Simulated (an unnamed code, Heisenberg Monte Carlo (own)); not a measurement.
# From J_ij to an ordering temperature, by hand: 1 ML Ni on Au(111), fcc site, 3 substrate layers

The couplings of 1 ML Ni on Au(111), fcc site, 3 substrate layers come from one DFT run. What ordering temperature do they give in mean field, and can the program's values be reproduced by hand?

Method: LDA; plane-wave spin-polarised DFT, collinear, PAW, exchange couplings from one run's states; PAW set soft_1, in the unnamed code.

In doubt: couplings from runs with rigid moments are approximate, which bears on exchange couplings and what follows from them.

### Step 1. The starting structure

The cell holds 4 atoms: 3 Au and 1 Ni. Cell: a = 2.878 Å, b = 2.878 Å, c = 20.801 Å, α = 90.0°, β = 90.0°, γ = 120.0°. pseudomorphic film on a typed substrate lattice, hard-sphere layer spacings, unrelaxed, 14 A of vacuum. Vacuum lies along c.

### Step 2. What the run gave

The input, input.yaml:

```yaml
crystal:
  lattice:
    - [2.877925, 0.0, 0.0]
    - [-1.438962, 2.492356, 0.0]
    - [0.0, 0.0, 20.801065]
  atoms:
    - { symbol: Au, position: [0.0, 0.0, 0.336521] }
    - { symbol: Au, position: [0.666667, 0.333333, 0.449487] }
    - { symbol: Au, position: [0.333333, 0.666667, 0.562453] }
    - { symbol: Ni, position: [0.0, 0.0, 0.663479], spin: 0.6 }
magnetization:
  spin_polarized: true
kpoints:
  mp_grid: { grid: [16, 16, 1] }
  band_path:
    path:
      - [0.0, 0.0, 0.0]
      - [0.5000000338, 7.08e-08, 0.0]
      - [0.3333333558, 0.3333333816, 0.0]
      - [0.0, 0.0, 0.0]
    npoints: 11
hamiltonian:
  xc: lda
  pseudopotentials: { kind: paw, paw: { folder: soft_1 }, xc_functional: pbe }
scf:
  occupations: { method: fermi_dirac, width: 0.15 }
  lower_state_search: "off"
output:
  write_bands: true
  eigenstates:
    nscf_kmesh: { grid: [24, 24, 1] }
    top_band: c57
    exchange_couplings: { magnetic: [{ species: Ni }] }
checkpoint:
  read: ground.run
```

The run is started by

```sh
$ dft run input.yaml --threads 4 --pin off --max-ram 8192MiB --backend cpu --events-out ev --progress --plain --runs-dir out
```

Numbers of over 12 decimals in the logs are rounded to 6 here.

What it wrote:

```text
[...]
k-point 0 ↑: bands = [... 34 lower, 3.3090, 3.7849, 3.7849, 4.2654, 4.3703, 4.3703, 5.5823, 9.9317, ... 5 higher]
  k-point 1 ↑: bands = [... 34 lower, 3.3666, 3.7736, 3.8094, 4.2349, 4.3704, 4.5413, 5.8921, 9.9989, ... 5 higher]
  k-point 2 ↑: bands = [... 34 lower, 3.4526, 3.7773, 3.8809, 4.0933, 4.3702, 5.0256, 6.6174, 10.1983, ... 5 higher]
  k-point 29 ↓: bands = [... 34 lower, 4.4816, 4.8654, 7.2708, 8.0689, 8.3778, 9.0002, 9.6713, 10.1764, ... 5 higher]
[key lines of the parts left out:]
SCF converged after 3 iterations
Magnetization: 0.5906 μB (37.7953 up, 37.2047 down)
Free energy (F): -44370.397816 eV
Fermi energy:    5.053581 eV
```

It took 7.6 min on 4 threads of Arm Neoverse V1, shared host; peak memory 2.6 GiB; 30 min of CPU time.

This run about the ferromagnetic state, at constrained moments, gave the couplings below. The convention is E = −Σ J_ij e_i·e_j over ordered pairs of unit vectors, so every pair counts twice and J > 0 favours parallel moments. The Ni atoms that carry the moments see the same couplings, so one of them stands for all; s is +1 for neighbours whose moment is parallel in this state and −1 for opposed ones.

| distance (Å) | neighbours z | s | J (meV) |
| --- | --- | --- | --- |
| 2.88 | 6 | +1 | 2.62 |
| 4.98 | 6 | +1 | 0.274 |
| 5.76 | 6 | +1 | -0.00779 |
| 7.61 | 12 | +1 | 0.0116 |
| 8.63 | 6 | +1 | -0.091 |

Shells beyond 8.63 Å are left out: from this cut on the running sum stays, over the next shells, within 2.5 % of the sum out to 10.0 Å, so closeness to the program's value is partly built in; the exercise shows the formula.

### Step 3. The molecular field

Replace the neighbours of one spin by their thermal mean, ⟨e_j⟩ = s_j m ẑ. Since each pair enters the energy twice, the spin feels E = −h e_z with h = 2 J₀ m and J₀ = Σ z s J. A classical unit vector in this field has m = L(h/k_BT), and the Langevin function starts as L(x) ≈ x/3. A solution with m ≠ 0 first appears where 2 J₀/(3 k_BT) = 1.

| distance (Å) | z × s × J | term (meV) | running J₀ (meV) | 2 J₀/3k_B (K) |
| --- | --- | --- | --- | --- |
| 2.88 | 6 × (+1) × (2.62) | 15.7 | 15.7 | 122 |
| 4.98 | 6 × (+1) × (0.274) | 1.64 | 17.4 | 134 |
| 5.76 | 6 × (+1) × (-0.00779) | -0.0467 | 17.3 | 134 |
| 7.61 | 12 × (+1) × (0.0116) | 0.139 | 17.5 | 135 |
| 8.63 | 6 × (+1) × (-0.091) | -0.546 | 16.9 | 131 |

With k_B = 0.08617 meV/K: T = 2 × 16.91 / (3 × 0.08617) = 131 K. The program, summing all shells, gives 130 K.

### Step 4. Spin waves

A small precession e_i ∝ exp(iq·R_i) about the ferromagnet obeys ħω(q) = (2g/μ)[J(0) − J(q)], without damping, with g = 2, μ = 0.5859 the moment in Bohr magnetons that a rotation carries, and J(q) = Σ J cos(q·R). At the point K, q = (0.333, 0.333, 0.000) in fractions of the reciprocal vectors:

| distance (Å) | z | Σ cos(q·R) | (z − Σ cos) × J (meV) |
| --- | --- | --- | --- |
| 2.88 | 6 | -3.00 | 23.6 |
| 4.98 | 6 | 6.00 | 2.2e-7 |
| 5.76 | 6 | -3.00 | -0.0701 |
| 7.61 | 12 | -6.00 | 0.209 |
| 8.63 | 6 | 6.00 | -2.2e-7 |

The sum is 23.7 meV, so ħω = 4 × 23.72 / 0.5859 = 162 meV. The program's branch has 160 meV there.

### Step 5. What came out

* J₀ from the table: 16.9 meV
* mean-field temperature by hand: 131 K
* mean-field temperature of the program: 130 K
* magnon at K, by hand and by the program: 162 and 160 meV

The table gives J₀ = 16.9 meV and a mean-field temperature of 131 K, 0.67 % from the program's value. Summed by distance, the neighbours at 2.88 Å support the order most, with 15.7 meV.

**Limits.** Isotropic couplings in fewer than three dimensions give no order above 0 K, so the mean-field number is a scale of the couplings and no transition. In sibling runs with other settings (the kind of rotation and strain; 3 of 6 at rigid moments) the mean-field temperature, where this order stays the lowest by its couplings, runs from 106 to 131 K. This exercise is set only for crystals whose listed pairs give the program's mean-field value within 4 %, so that agreement is no test of the method. Temperatures are for classical spins of fixed length. Moments collapsed or turned in other starts, so a Heisenberg model is a rough guide here. The program's own search for lower states was off in the run that this rests on.

[Logs and program files are shortened in this print: banners, set-up blocks, solver, clock and traceback lines can be left out without a mark of their own.]

[Logs are printed without paths, hosts, clocks, repeated set-up lines and the standing remarks that a program may print on its own settings, such as how far it seeks lower states.]

[Hosts, paths, dates, database ids (printed as entryN), source tags and the programs' standing remarks are cut or masked in the printed files.]

[Where a cell is said to come from a database of computed structures, the database is the Materials Project.]
